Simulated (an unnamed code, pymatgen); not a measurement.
## What cell gives these lines?

A single-phase powder gives the lines below with Co Kα (mean) X-rays, λ = 1.79026 Å. It contains Se, Ga, Si and Li.

Calculated pattern (pymatgen): kinematic powder X-ray diffraction, neutral independent atoms without anomalous dispersion, Lorentz-polarisation factor of an unpolarised beam without monochromator, isotropic B of 1.12 Å² (Se), 0.84 Å² (Ga), 1.22 Å² (Si) and 2.04 Å² (Li). In this Laue class inequivalent planes fall at the same angle; a line is named by one strong member, which may differ between radiations. Listed are all lines between 5° and 55°.

| 2θ (°) | I |
| --- | --- |
| 20.364 | 3.4 |
| 20.775 | 17.7 |
| 25.683 | 1.1 |
| 32.996 | 100.0 |
| 35.906 | 5.7 |
| 36.639 | 13.4 |
| 41.409 | 5.1 |
| 42.276 | 0.1 |
| 42.490 | 11.3 |
| 49.367 | 1.5 |
| 52.237 | 4.8 |
| 52.783 | 18.1 |

**Task.** Index the lines, give the cell and say what the absences tell of the space group.

A cell with tetragonal axes accounts for every line: 1/d² = (h² + k²)/a² + l²/c². Least squares over the listed lines gives 1/a² = 0.030824 and 1/c² = 0.009750 Å⁻².

| 2θ (°) | 1/d² obs | hkl | 1/d² calc |
| --- | --- | --- | --- |
| 20.364 | 0.03900 | 002 | 0.03900 |
| 20.775 | 0.04057 | 101 | 0.04057 |
| 25.683 | 0.06165 | 110 | 0.06165 |
| 32.996 | 0.10065 | 112 | 0.10065 |
| 35.906 | 0.11858 | 103 | 0.11858 |
| 36.639 | 0.12330 | 200 | 0.12330 |
| 41.409 | 0.15600 | 004 | 0.15600 |
| 42.276 | 0.16230 | 202 | 0.16230 |
| 42.490 | 0.16387 | 121 | 0.16387 |
| 49.367 | 0.21765 | 114 | 0.21765 |
| 52.237 | 0.24187 | 213 | 0.24187 |
| 52.783 | 0.24659 | 220 | 0.24659 |

Cell: a = 5.6958 Å, c = 10.1273 Å; volume 328.6 Å³.

All indices obey h+k+l=2n, so the lattice is body-centred (I). The space group sets no further condition on zones or rows. Absences alone leave I4, I-4, I4/m, I422, I4mm, I-4m2, I-42m and I4/mmm; intensities must choose among them.

The lines alone don't give the cell's content. In the model, 2 formula units of LiGaSiSe4 fill the cell, 23.5 Å³ a site, density 4.25 g/cm³.

Structure used (LiGaSiSe₄, I-4 (no. 82)):

```
site  atom       x       y       z
  8g    Se  0.7816  0.2586  0.1177
  2b    Ga     1/2     1/2       0
  2c    Si       0     1/2     1/4
  2d    Li     1/2       0     1/4
```

The structure is made up (other elements in a known structure type) and was relaxed with DFT (PBEsol) in that symmetry; it need not be stable.

What the underlying runs cost (LiGaSiSe4), all on 4 threads of Arm Neoverse V1, shared host:

| program | run | level | atoms | k-mesh | cutoff | wall time |
| --- | --- | --- | --- | --- | --- | --- |
| pymatgen | X-ray powder pattern | – | – | – | – | 1.4 s |
| unnamed code | cell relaxation | PBEsol | 7 | 7×7×7 | 420 eV | 87 s |

[Logs are printed without paths, hosts, clocks, repeated set-up lines and the standing remarks that a program may print on its own settings, such as how far it seeks lower states.]

[A formula made up here can match a known compound.]
